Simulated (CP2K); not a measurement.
# Core excitations of dimethyl carbonate, part 2 of 2

Aim: the absorption lines of gas-phase dimethyl carbonate (C K edge), atom by atom, and how they depend on functional, basis and the core-level correction.

CP2K 2026.2; core excitations of dimethyl carbonate by linear-response TDDFT with core-valence separation.

So far. Step 2 (Relaxing the start structure): The optimisation converged. Bond lengths (Å): C1–O2 1.448, O2–C3 1.350, C3–O4 1.218, C3–O5 1.357, O5–C6 1.449, C–H 1.094 to 1.097. Step 4 (GW2X correction, C K edge): Against PBEh(45%) in aug-cc-pVDZ, the leading lines move by +6.78 eV (C1, to 291.67) and +6.68 eV (C3, to 291.87).

## 5. Another functional, C K edge

Level of this step: core excitations by linear-response TDDFT with core-valence separation, all-electron GAPW, BHandHLYP (CP2K).

Changed: functional from PBEh(45%) to BHandHLYP.

The input, run.inp:

```
&GLOBAL
  PROJECT mol
  RUN_TYPE ENERGY
  PRINT_LEVEL LOW
  PREFERRED_DIAG_LIBRARY SCALAPACK
&END GLOBAL
&FORCE_EVAL
  &DFT
    BASIS_SET_FILE_NAME EMSL_BASIS_SETS
    POTENTIAL_FILE_NAME POTENTIAL
    AUTO_BASIS RI_XAS MEDIUM
    CHARGE 0
    &MGRID
      CUTOFF 300
      REL_CUTOFF 50
      NGRIDS 5
    &END MGRID
    &QS
      METHOD GAPW
    &END QS
    &POISSON
      PERIODIC NONE
      PSOLVER WAVELET
    &END POISSON
    &SCF
      SCF_GUESS ATOMIC
      EPS_SCF 1.0E-07
      MAX_SCF 60
    &END SCF
    &XC
      &XC_FUNCTIONAL
        &HYB_GGA_XC_BHANDHLYP
        &END HYB_GGA_XC_BHANDHLYP
      &END XC_FUNCTIONAL
      &HF
        FRACTION 0.5
        &MEMORY
          MAX_MEMORY 6000
        &END MEMORY
      &END HF
    &END XC
    &XAS_TDP
      &DONOR_STATES
        DEFINE_EXCITED BY_INDEX
        ATOM_LIST 1 3
        STATE_TYPES 1s 1s
        N_SEARCH 6
        LOCALIZE
      &END DONOR_STATES
      TAMM_DANCOFF T
      N_EXCITED 30
      GRID C 150 200
      &KERNEL
        RI_REGION 3
        &XC_FUNCTIONAL
          &HYB_GGA_XC_BHANDHLYP
          &END HYB_GGA_XC_BHANDHLYP
        &END XC_FUNCTIONAL
        &EXACT_EXCHANGE
          FRACTION 0.5
        &END EXACT_EXCHANGE
      &END KERNEL
    &END XAS_TDP
    &LOCALIZE
    &END LOCALIZE
  &END DFT
  &SUBSYS
    &CELL
      ABC 15 15 15
      PERIODIC NONE
    &END CELL
    &TOPOLOGY
      &CENTER_COORDINATES
      &END CENTER_COORDINATES
    &END TOPOLOGY
    &COORD
      C     2.343505    0.078881    0.101463
      O     1.116453   -0.584598    0.491530
      C    -0.000189    0.000082    0.008172
      O    -0.031425    1.017094   -0.661367
      O    -1.064633   -0.744178    0.400465
      C    -2.339494   -0.203049   -0.023970
      H     2.366630    1.104290    0.490181
      H     3.143359   -0.522968    0.541838
      H     2.431752    0.103639   -0.991776
      H    -3.088344   -0.888961    0.382340
      H    -2.397900   -0.167663   -1.118771
      H    -2.479714    0.807432    0.379895
    &END COORD
    &KIND C
      BASIS_SET aug-cc-pVDZ
      POTENTIAL ALL
    &END KIND
    &KIND O
      BASIS_SET aug-cc-pVDZ
      POTENTIAL ALL
    &END KIND
    &KIND H
      BASIS_SET aug-cc-pVDZ
      POTENTIAL ALL
    &END KIND
  &END SUBSYS
&END FORCE_EVAL
```

Started as:

```sh
> OMP_NUM_THREADS=4 cp2k.psmp -i run.inp -o run.out
```

Numbers of over 12 decimals in the logs are rounded to 6 here.

The program printed:

```text
 [... SCF ...]
 Total energy:                                              -343.465822
 [...]
  # Start of calculations for donor state of type 1s for atom   1 of kind C
    The following localized MO(s) have been associated with the donor state(s)
    based on the overlap with the components of a minimal STO basis:
                                             Spin   MO index     overlap(sum)
                                                1          6          0.99373
[...]
Mulliken population analysis retricted to the associated MO(s) yields:
                                                  Spin  MO index     charge
                                                     1         4      1.006
    Calculations done:
    First singlet XAS excitation energy (eV):                287.182811
  !===========================================================================!
  !     End of TDDFPT driven X-rays absorption spectroscopy calculations      !
  !===========================================================================!
 ENERGY| Total FORCE_EVAL ( QS ) energy [hartree]           -343.465822
```

The job ended after 80 s (4 threads of Arm Neoverse V1, shared host; peak memory 2.7 GiB; 3.5 min of CPU time).

Against PBEh(45%) in aug-cc-pVDZ, the leading lines move by +2.01 eV (C1, to 286.90) and +1.99 eV (C3, to 287.18); the strength of C1's goes from 0.0446 to 0.0474.

## 6. GW2X on another functional, C K edge

Changed: functional from PBEh(45%) to BHandHLYP and GW2X switched on. The orbitals of the earlier run with this functional and basis are copied in, so most of the SCF is skipped.

The input, run.inp:

```
&GLOBAL
  PROJECT mol
  RUN_TYPE ENERGY
  PRINT_LEVEL LOW
  PREFERRED_DIAG_LIBRARY SCALAPACK
&END GLOBAL
&FORCE_EVAL
  &DFT
    BASIS_SET_FILE_NAME EMSL_BASIS_SETS
    POTENTIAL_FILE_NAME POTENTIAL
    AUTO_BASIS RI_XAS MEDIUM
    CHARGE 0
    &MGRID
      CUTOFF 300
      REL_CUTOFF 50
      NGRIDS 5
    &END MGRID
    &QS
      METHOD GAPW
    &END QS
    &POISSON
      PERIODIC NONE
      PSOLVER WAVELET
    &END POISSON
    &SCF
      SCF_GUESS RESTART
      EPS_SCF 1.0E-07
      MAX_SCF 60
    &END SCF
    &XC
      &XC_FUNCTIONAL
        &HYB_GGA_XC_BHANDHLYP
        &END HYB_GGA_XC_BHANDHLYP
      &END XC_FUNCTIONAL
      &HF
        FRACTION 0.5
        &MEMORY
          MAX_MEMORY 6000
        &END MEMORY
      &END HF
    &END XC
    &XAS_TDP
      &DONOR_STATES
        DEFINE_EXCITED BY_INDEX
        ATOM_LIST 1 3
        STATE_TYPES 1s 1s
        N_SEARCH 6
        LOCALIZE
      &END DONOR_STATES
      TAMM_DANCOFF T
      N_EXCITED 30
      GRID C 150 200
      &KERNEL
        RI_REGION 3
        &XC_FUNCTIONAL
          &HYB_GGA_XC_BHANDHLYP
          &END HYB_GGA_XC_BHANDHLYP
        &END XC_FUNCTIONAL
        &EXACT_EXCHANGE
          FRACTION 0.5
        &END EXACT_EXCHANGE
      &END KERNEL
      &GW2X
      &END GW2X
    &END XAS_TDP
    &LOCALIZE
    &END LOCALIZE
  &END DFT
  &SUBSYS
    &CELL
      ABC 15 15 15
      PERIODIC NONE
    &END CELL
    &TOPOLOGY
      &CENTER_COORDINATES
      &END CENTER_COORDINATES
    &END TOPOLOGY
    &COORD
      C     2.343505    0.078881    0.101463
      O     1.116453   -0.584598    0.491530
      C    -0.000189    0.000082    0.008172
      O    -0.031425    1.017094   -0.661367
      O    -1.064633   -0.744178    0.400465
      C    -2.339494   -0.203049   -0.023970
      H     2.366630    1.104290    0.490181
      H     3.143359   -0.522968    0.541838
      H     2.431752    0.103639   -0.991776
      H    -3.088344   -0.888961    0.382340
      H    -2.397900   -0.167663   -1.118771
      H    -2.479714    0.807432    0.379895
    &END COORD
    &KIND C
      BASIS_SET aug-cc-pVDZ
      POTENTIAL ALL
    &END KIND
    &KIND O
      BASIS_SET aug-cc-pVDZ
      POTENTIAL ALL
    &END KIND
    &KIND H
      BASIS_SET aug-cc-pVDZ
      POTENTIAL ALL
    &END KIND
  &END SUBSYS
&END FORCE_EVAL
```

The program printed:

```text
 [... SCF ...]
 Total energy:                                              -343.465822
 [...]
  # Start of calculations for donor state of type 1s for atom   1 of kind C
    The following localized MO(s) have been associated with the donor state(s)
    based on the overlap with the components of a minimal STO basis:
                                             Spin   MO index     overlap(sum)
                                                1          6          0.99373
[...]
3                        0.005238
      Final GW2X shift for this donor MO (eV):   4.270773
    Calculations done:
    First singlet XAS excitation energy (eV):                291.453583
    Ionization potentials for XPS (GW2X):                    297.852697
  !===========================================================================!
  !     End of TDDFPT driven X-rays absorption spectroscopy calculations      !
  !===========================================================================!
 ENERGY| Total FORCE_EVAL ( QS ) energy [hartree]           -341.724852
```

Run time: 22 s. Hardware: 4 threads; peak memory 2.7 GiB; 60 s of CPU time.

The closing ENERGY line (-341.725 Ha) differs from the SCF total energy (-343.466 Ha); it is printed after the GW2X step and isn't used here.

Against PBEh(45%) in aug-cc-pVDZ, the leading lines move by +6.34 eV (C1, to 291.23) and +6.26 eV (C3, to 291.45).

```csv
atom,GW2X shift (eV),core ionisation energy (eV),leading line (eV),term value (eV)
C1,4.33,294.36,291.23,3.13
C3,4.27,297.85,291.45,6.40
```

## 7. Another basis, C K edge

Changed: basis from aug-cc-pVDZ to 6-31G*.

The input, run.inp:

```
&GLOBAL
  PROJECT mol
  RUN_TYPE ENERGY
  PRINT_LEVEL LOW
  PREFERRED_DIAG_LIBRARY SCALAPACK
&END GLOBAL
&FORCE_EVAL
  &DFT
    BASIS_SET_FILE_NAME EMSL_BASIS_SETS
    POTENTIAL_FILE_NAME POTENTIAL
    AUTO_BASIS RI_XAS MEDIUM
    CHARGE 0
    &MGRID
      CUTOFF 300
      REL_CUTOFF 50
      NGRIDS 5
    &END MGRID
    &QS
      METHOD GAPW
    &END QS
    &POISSON
      PERIODIC NONE
      PSOLVER WAVELET
    &END POISSON
    &SCF
      SCF_GUESS ATOMIC
      EPS_SCF 1.0E-07
      MAX_SCF 60
    &END SCF
    &XC
      &XC_FUNCTIONAL
        &HYB_GGA_XC_PBEH
          _BETA 0.45
        &END HYB_GGA_XC_PBEH
      &END XC_FUNCTIONAL
      &HF
        FRACTION 0.45
        &MEMORY
          MAX_MEMORY 6000
        &END MEMORY
      &END HF
    &END XC
    &XAS_TDP
      &DONOR_STATES
        DEFINE_EXCITED BY_INDEX
        ATOM_LIST 1 3
        STATE_TYPES 1s 1s
        N_SEARCH 6
        LOCALIZE
      &END DONOR_STATES
      TAMM_DANCOFF T
      N_EXCITED 30
      GRID C 150 200
      &KERNEL
        RI_REGION 3
        &XC_FUNCTIONAL
          &HYB_GGA_XC_PBEH
            _BETA 0.45
          &END HYB_GGA_XC_PBEH
        &END XC_FUNCTIONAL
        &EXACT_EXCHANGE
          FRACTION 0.45
        &END EXACT_EXCHANGE
      &END KERNEL
    &END XAS_TDP
    &LOCALIZE
    &END LOCALIZE
  &END DFT
  &SUBSYS
    &CELL
      ABC 15 15 15
      PERIODIC NONE
    &END CELL
    &TOPOLOGY
      &CENTER_COORDINATES
      &END CENTER_COORDINATES
    &END TOPOLOGY
    &COORD
      C     2.343505    0.078881    0.101463
      O     1.116453   -0.584598    0.491530
      C    -0.000189    0.000082    0.008172
      O    -0.031425    1.017094   -0.661367
      O    -1.064633   -0.744178    0.400465
      C    -2.339494   -0.203049   -0.023970
      H     2.366630    1.104290    0.490181
      H     3.143359   -0.522968    0.541838
      H     2.431752    0.103639   -0.991776
      H    -3.088344   -0.888961    0.382340
      H    -2.397900   -0.167663   -1.118771
      H    -2.479714    0.807432    0.379895
    &END COORD
    &KIND C
      BASIS_SET 6-31G*
      POTENTIAL ALL
    &END KIND
    &KIND O
      BASIS_SET 6-31G*
      POTENTIAL ALL
    &END KIND
    &KIND H
      BASIS_SET 6-31G*
      POTENTIAL ALL
    &END KIND
  &END SUBSYS
&END FORCE_EVAL
```

The program printed:

```text
 [... SCF ...]
 Total energy:                                              -343.236144
 [...]
  # Start of calculations for donor state of type 1s for atom   1 of kind C
    The following localized MO(s) have been associated with the donor state(s)
    based on the overlap with the components of a minimal STO basis:
                                             Spin   MO index     overlap(sum)
                                                1          6          0.99838
[...]
Mulliken population analysis retricted to the associated MO(s) yields:
                                                  Spin  MO index     charge
                                                     1         4      1.002
    Calculations done:
    First singlet XAS excitation energy (eV):                285.313079
  !===========================================================================!
  !     End of TDDFPT driven X-rays absorption spectroscopy calculations      !
  !===========================================================================!
 ENERGY| Total FORCE_EVAL ( QS ) energy [hartree]           -343.236144
```

The job ended after 48 s (4 threads; peak memory 2 GiB; 97 s of CPU time).

Against PBEh(45%) in aug-cc-pVDZ, the leading lines move by +0.18 eV (C1, to 285.07) and +0.12 eV (C3, to 285.31); the strength of C1's goes from 0.0446 to 0.0575. The next line of C1 over the strength cut lies 1.45 eV higher, against 1.28.

```csv
atom,energy (eV),states,"strength, one atom"
"C1 (bonded to O and 3 H), 2 alike",285.07,1,0.0575
,286.52,1,0.0125
,287.08,1,0.0476
,287.66,1,0.0393
C3 (bonded to 3 O),285.31,1,0.0836
,290.18,1,0.0113
,292.23,1,0.0028
,292.59,1,0.0342
```

## 8. The C K edge level by level

```csv
level,exact exchange (%),C1 (eV),C3 (eV)
PBEh(45%),45,284.89,285.19
BHandHLYP,50,286.90,287.18
PBEh(45%) + GW2X,45,291.67,291.87
BHandHLYP + GW2X,50,291.23,291.45
```

Leading lines.

## 9. What came out

- C 1s ionisation energy, PBEh(45%) + GW2X: C1 294.30 and C3 297.62 eV
- C K edge, leading lines, PBEh(45%) + GW2X: C1 291.67 eV and C3 291.87 eV

**Reading.** With GW2X the ionisation energy of C1 follows the functional less (294.30 and 294.36 eV) than the term value does (2.63 and 3.13 eV). At the C K edge the leading line of C1 moves from 284.9 eV (PBEh(45%)) to 286.9 eV (BHandHLYP); with GW2X it lies at 291.7 eV (PBEh(45%)) and 291.2 eV (BHandHLYP). At PBEh(45%) + GW2X the leading lines run from C1 (bonded to O and 3 H) to C3 (bonded to 3 O) over 0.20 eV. Lines are vertical, at one geometry, with no vibrational structure. GW2X ionisation energies and lines can be off by 1 to 2 eV either way, and a good line position may hide errors that cancel. These values hold no scalar relativity, about 0.1 eV for C 1s. Rydberg lines, and the discretised continuum above threshold, depend on the basis and the box.

[Banner, clock and machine lines of the logs are left out without a mark of their own.]

[Logs are printed without paths, hosts, clocks, repeated set-up lines and the standing remarks that a program may print on its own settings, such as how far it seeks lower states.]

[Hosts, paths, dates, database ids (printed as entryN), source tags and the programs' standing remarks are cut or masked in the printed files.]
